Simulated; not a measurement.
# ZrS2/ZrSe2 (heterobilayer): band gap by G0W0 on PBE

How far does one-shot GW move the PBE gap of ZrS2/ZrSe2 (heterobilayer)?

Main program and level: unnamed code; PBE, then G0W0 on it, plane waves, PAW.

Most raw output is cut from this account.

**1. Starting point**

The cell holds 6 atoms: 2 Zr, 2 S and 2 Se. Its edges and angles: a = 3.701 Å, b = 3.701 Å, c = 41.300 Å, α = 90.0°, β = 90.0°, γ = 120.0°. Regions: layer 1 (ZrS2), 3 atoms (1 Zr and 2 S); layer 2 (ZrSe2), 3 atoms (1 Zr and 2 Se). Vacuum lies along c.

The structure was relaxed with PBE-D3(BJ). The runs that relaxed it are not among those shown. The Coulomb interaction is cut off across the vacuum.

**2. The PBE band structure**

Levels along a band path, at the cheap level, show where the edges lie and whether the meshes to come will hold them.

This step: DFT, PBE, plane waves, PAW; PAW set soft_1.

Contents of input.yaml:

```yaml
crystal:
  lattice:
    - [3.7013494777, 0.0, 0.0]
    - [-1.8506747389, 3.205462676, 0.0]
    - [0.0, 0.0, 41.3]
  atoms:
    - { symbol: Zr, position: [0.0, 0.0, 0.4252441365] }
    - { symbol: S, position: [0.3333333333, 0.6666666667, 0.4598859232] }
    - { symbol: S, position: [0.6666666667, 0.3333333333, 0.3905660921] }
    - { symbol: Zr, position: [0.3333333333, 0.6666666667, 0.570327652] }
    - { symbol: Se, position: [0.0, 0.0, 0.6094339079] }
    - { symbol: Se, position: [0.6666666667, 0.3333333333, 0.5313117805] }
  periodic: [true, true, false]
kpoints:
  mp_grid: { grid: [6, 6, 1] }
  band_path:
    path:
      - [0, 0, 0]
      - [0.5, 0, 0]
      - [0.3333333333333, 0.3333333333333, 0]
      - [0, 0, 0]
    npoints: 10
hamiltonian:
  xc: pbe
  pseudopotentials: { kind: paw, paw: { folder: soft_1 } }
scf:
  occupations: { method: fermi_dirac, width: 0.02 }
  n_extra_bands: 6
output:
  eigenvalues: true
  write_density: true
  write_potential: true
  elf: true
  volumetric_format: npy
```

Command:

```
$ dft run input.yaml --threads 8 --pin off --max-ram 17510MiB --backend cpu --events-out ev --progress --plain --runs-dir out
```

Run time: 7 s. Hardware: 8 threads of Arm Neoverse V1, shared host; peak memory 1.4 GiB.

This step gave:

```yaml
filled_bands: 34
gap: 0.1950 eV
valence_top_at: Γ
conduction_bottom_at: M
least_direct_gap: 0.6593 eV
cell_height: 41.3 Å
thickness_between_outer_atoms: 9.039 Å
ionisation_potential_top_face: 5.397 eV
electron_affinity_top_face: 5.202 eV
```

The gap is indirect, with the least direct gap 0.46 eV higher.

The electronic bands at the labelled points (eV, zero at the top of the highest nominally filled band):

```csv
point,band 31,band 32,band 33,band 34,band 35,band 36,band 37,band 38
Γ,-1.06,-0.97,0.00,0.00,0.66,0.66,1.06,1.06
halfway,-1.89,-1.39,-1.00,-0.99,0.55,0.66,1.80,2.19
M,-2.06,-1.99,-1.64,-1.07,0.20,0.23,2.30,2.55
halfway,-2.58,-2.23,-2.03,-1.75,0.86,1.08,2.25,2.29
K,-2.52,-2.34,-2.33,-2.04,1.30,1.95,2.13,2.17
halfway,-2.19,-1.91,-1.38,-1.02,1.11,1.25,1.41,1.69
Γ,-1.06,-0.97,0.00,0.00,0.66,0.66,1.06,1.06
```

Valence density in the ca plane at fractional y = 0.000, with atoms of Zr and Se within 0.2 Å of it. It is the smooth field of the valence electrons, not physical close to the nuclei.

Ten steps, logarithmic in the rise over the least value, from '0' (0 e/Å³) to '9' (45 e/Å³), each cell a mean:
```
00000000000034543100000000000000126862100000
00000000000013432000000000000000112331000000
00000000000011111000000000000000011110000000
00000000001100000110000000111110000000000000
00000000011110000111000001111111000000000000
00000000001110000111000001111111000000000000
00000000000100100100000000010000011100000000
00000000000012221000000000000000112221000000
00000000000024442100000000000000124642100000
00000000000134443100000000000000127983100000
```
Columns run along c (16.0 Å, from fractional 0.30 to 0.69 of the cell), rows up along a (3.7 Å). Atoms in or near the plane, at fractional coordinates: Zr at (0.43, 0.00), Se at (0.61, 0.00).

ELF in the ca plane at fractional y = 0.000, with atoms of Zr and Se within 0.2 Å of it. It is the smooth field of the valence electrons, not physical close to the nuclei.

Values, 6 rows by 16 columns, each cell a mean:
```
0.00 0.00 0.00 0.00 0.00 0.00 0.05 0.12 0.64 0.57 0.10 0.03 0.04 0.12 0.17 0.65
0.00 0.00 0.00 0.00 0.00 0.04 0.32 0.51 0.29 0.29 0.52 0.12 0.31 0.54 0.17 0.42
0.00 0.00 0.00 0.00 0.00 0.11 0.58 0.77 0.37 0.47 0.76 0.23 0.55 0.74 0.25 0.12
0.00 0.00 0.00 0.00 0.00 0.09 0.53 0.73 0.30 0.40 0.73 0.21 0.50 0.72 0.22 0.18
0.00 0.00 0.00 0.00 0.00 0.02 0.21 0.35 0.43 0.37 0.36 0.08 0.20 0.40 0.16 0.53
0.00 0.00 0.00 0.00 0.00 0.00 0.03 0.10 0.59 0.57 0.06 0.02 0.02 0.07 0.18 0.66
```
Columns run along c (16.0 Å, from fractional 0.21 to 0.60 of the cell), rows up along a (3.7 Å). Atoms in or near the plane, at fractional coordinates: Zr at (0.43, 0.00).

**3. G0W0 on the 6×6×1 mesh**

Now the one-shot GW correction: screening in the RPA, then the self-energy of the levels asked for. This step takes PAW set soft_1 files.

This step: G0W0 on PBE, plane waves, PAW; PAW set soft_1.

input.yaml, the sections that differ from step 2:

```yaml
kpoints:
  mp_grid: { grid: [6, 6, 1] }
scf:
  occupations: { method: fixed }
  convergence: { dr2_threshold: 1.0e-10 }
gw:
  n_empty_bands: 722
  ecut_chi: 75.0
  qp_bands: [v2, c2]
  qp_kpoints: band_edges
  screening: { model: contour_deformation }
# crystal, hamiltonian: as in step 2
# output: removed
```

Elapsed: 14 min, on 8 threads; peak memory 14 GiB; 1.7 h of CPU time.

Numbers from this step:

- bands summed: 756
- plane waves in the screening matrix: 761
- q-points in the mesh: 36
- G0W0 gap on the mesh: 0.8935 eV
- k of the valence top: 0, 0, 0
- k of the conduction bottom: 0, -0.5, 0
- starting gap on the mesh: 0.1943 eV
- Z at the valence top: 0.7101
- Z at the conduction bottom: 0.7043
- least direct G0W0 gap on the computed points: 1.590 eV

The gap on the mesh goes from 0.19 eV to 0.89 eV, a correction of +0.70 eV. Between the two edge states, bare exchange in place of the xc potential would open the gap by 6.10 eV, and correlation takes back 5.40 eV.

Limits: finite bands, cutoff and mesh; coarse mesh for a sheet; no spin-orbit coupling. v1 is the top filled band, c1 the lowest empty one. The levels before and after the correction (eV, zero at the valence-band top of each column):

```csv
,conduction bottom,valence top
Kohn-Sham,0.19,0.00
G0W0,0.89,0.00
```

```csv
,level,occupation,energy (eV)
Kohn-Sham,Γ v2-v1,2,0.000
Kohn-Sham,Γ c1-c2,0,0.657
Kohn-Sham,(0 -0.5 0) v2,2,-1.643
Kohn-Sham,(0 -0.5 0) v1,2,-1.072
Kohn-Sham,(0 -0.5 0) c1,0,0.194
Kohn-Sham,(0 -0.5 0) c2,0,0.230
G0W0,Γ v2-v1,2,0.000
G0W0,Γ c1-c2,0,1.590
G0W0,(0 -0.5 0) v2,2,-1.757
G0W0,(0 -0.5 0) v1,2,-1.164
G0W0,(0 -0.5 0) c1,0,0.893
G0W0,(0 -0.5 0) c2,0,1.039
```

The parts of the quasiparticle energy at the two band edges (eV; QP = start + Σx + Σc − Vxc):

```csv
run,edge,start,Σx,Σc,Vxc,Z,QP
G0W0,valence top,-5.43,-17.48,1.41,-15.78,0.71,-5.72
G0W0,conduction bottom,-5.24,-10.23,-3.99,-14.63,0.70,-4.83
```

**4. What spin-orbit coupling does to the gap**

Spin-orbit coupling can split or shift the edges; a non-collinear run measures by how much.

This step: DFT, PBE with spin-orbit coupling, plane waves, PAW; PAW set soft_1.

Edit input.yaml of step 3 so:

```diff
@@ -15,13 +15,15 @@
   mp_grid: { grid: [6, 6, 1] }
+  band_path:
+    path: [[0.0, 0.0, 0.0], [0.5, 0.0, 0.0], [0.3333333333, 0.3333333333, 0.0]]
+    npoints: 1
 hamiltonian:
   xc: pbe
-  pseudopotentials: { kind: paw, paw: { folder: soft_1 } }
+  pseudopotentials: { kind: paw_fr, paw: { folder: soft_1 } }
 scf:
-  occupations: { method: fixed }
-  convergence: { dr2_threshold: 1.0e-10 }
-gw:
-  n_empty_bands: 722
-  ecut_chi: 75.0
-  qp_bands: [v2, c2]
-  qp_kpoints: band_edges
-  screening: { model: contour_deformation }
+  occupations: { method: fermi_dirac, width: 0.02 }
+  n_extra_bands: 12
+magnetization:
+  noncollinear: true
+  spin_orbit: true
+output:
+  eigenvalues: true
```

Elapsed: 24 s, on 8 threads; peak memory 4 GiB.

This step gave:

```
gap                             : 0.04999 eV
valence top at                  : Γ
conduction bottom at            : M
least direct gap                : 0.5285 eV
cell height                     : 41.3 Å
thickness between outer atoms   : 9.039 Å
ionisation potential (top face) : 5.244 eV
electron affinity (top face)    : 5.194 eV
```

The gap stands −0.14 eV against PBE.

With spin-orbit coupling the PBE gap goes from 0.195 eV to 0.050 eV, a change of −0.145 eV, read at the same corners and edge points and on the mesh. Added to the G0W0 gap, 0.893 eV, it gives 0.748 eV.

**5. Results**

* PBE gap: 0.19 eV, indirect
* G0W0 gap on the mesh: 0.89 eV, from k = Γ to k = (0.000, -0.500, 0.000)
* with the spin-orbit change: 0.75 eV
* GW settings: 6×6×1 mesh, 722 empty bands, screening to 75 eV, PAW set soft_1 files
* known limits: not at the basis limit; coarse mesh for a sheet

What this shows: G0W0 changes the gap by +0.70 eV, from 0.19 eV to 0.89 eV on the mesh: the valence edge shifts by −0.29 eV and the conduction edge by +0.41 eV on the run's own scale; in a sheet such absolute shifts are far from their band limit. Z is 0.71 and 0.70 at the edges, as usual for well-defined quasiparticles. The GW step took 14 min, about 117 times the 7 s of the PBE step. The run is at finite bands, cutoff and mesh; with a second rung (326 bands and 41 eV gave 0.80 eV, 756 bands and 75 eV 0.89 eV), a line in one over the bands estimates the limit at 0.96 eV on this mesh. The mesh in the plane is coarse for a sheet; gap and any exciton binding can still move on denser ones.

[Paths, hosts, dates, memory and timing lines, banners, echoed tables and standing remarks are left out of the program output.]

[Logs are printed without paths, hosts, clocks, repeated set-up lines and the standing remarks that a program may print on its own settings, such as how far it seeks lower states.]

[Runs of the session that timed out or met a known fault of the program may be left out.]

[Cells called generated may have been cut or substituted from an entry of the Crystallography Open Database or the Materials Project.]

[Hosts, paths, dates, database ids (printed as entryN), source tags and the programs' standing remarks are cut or masked in the printed files.]
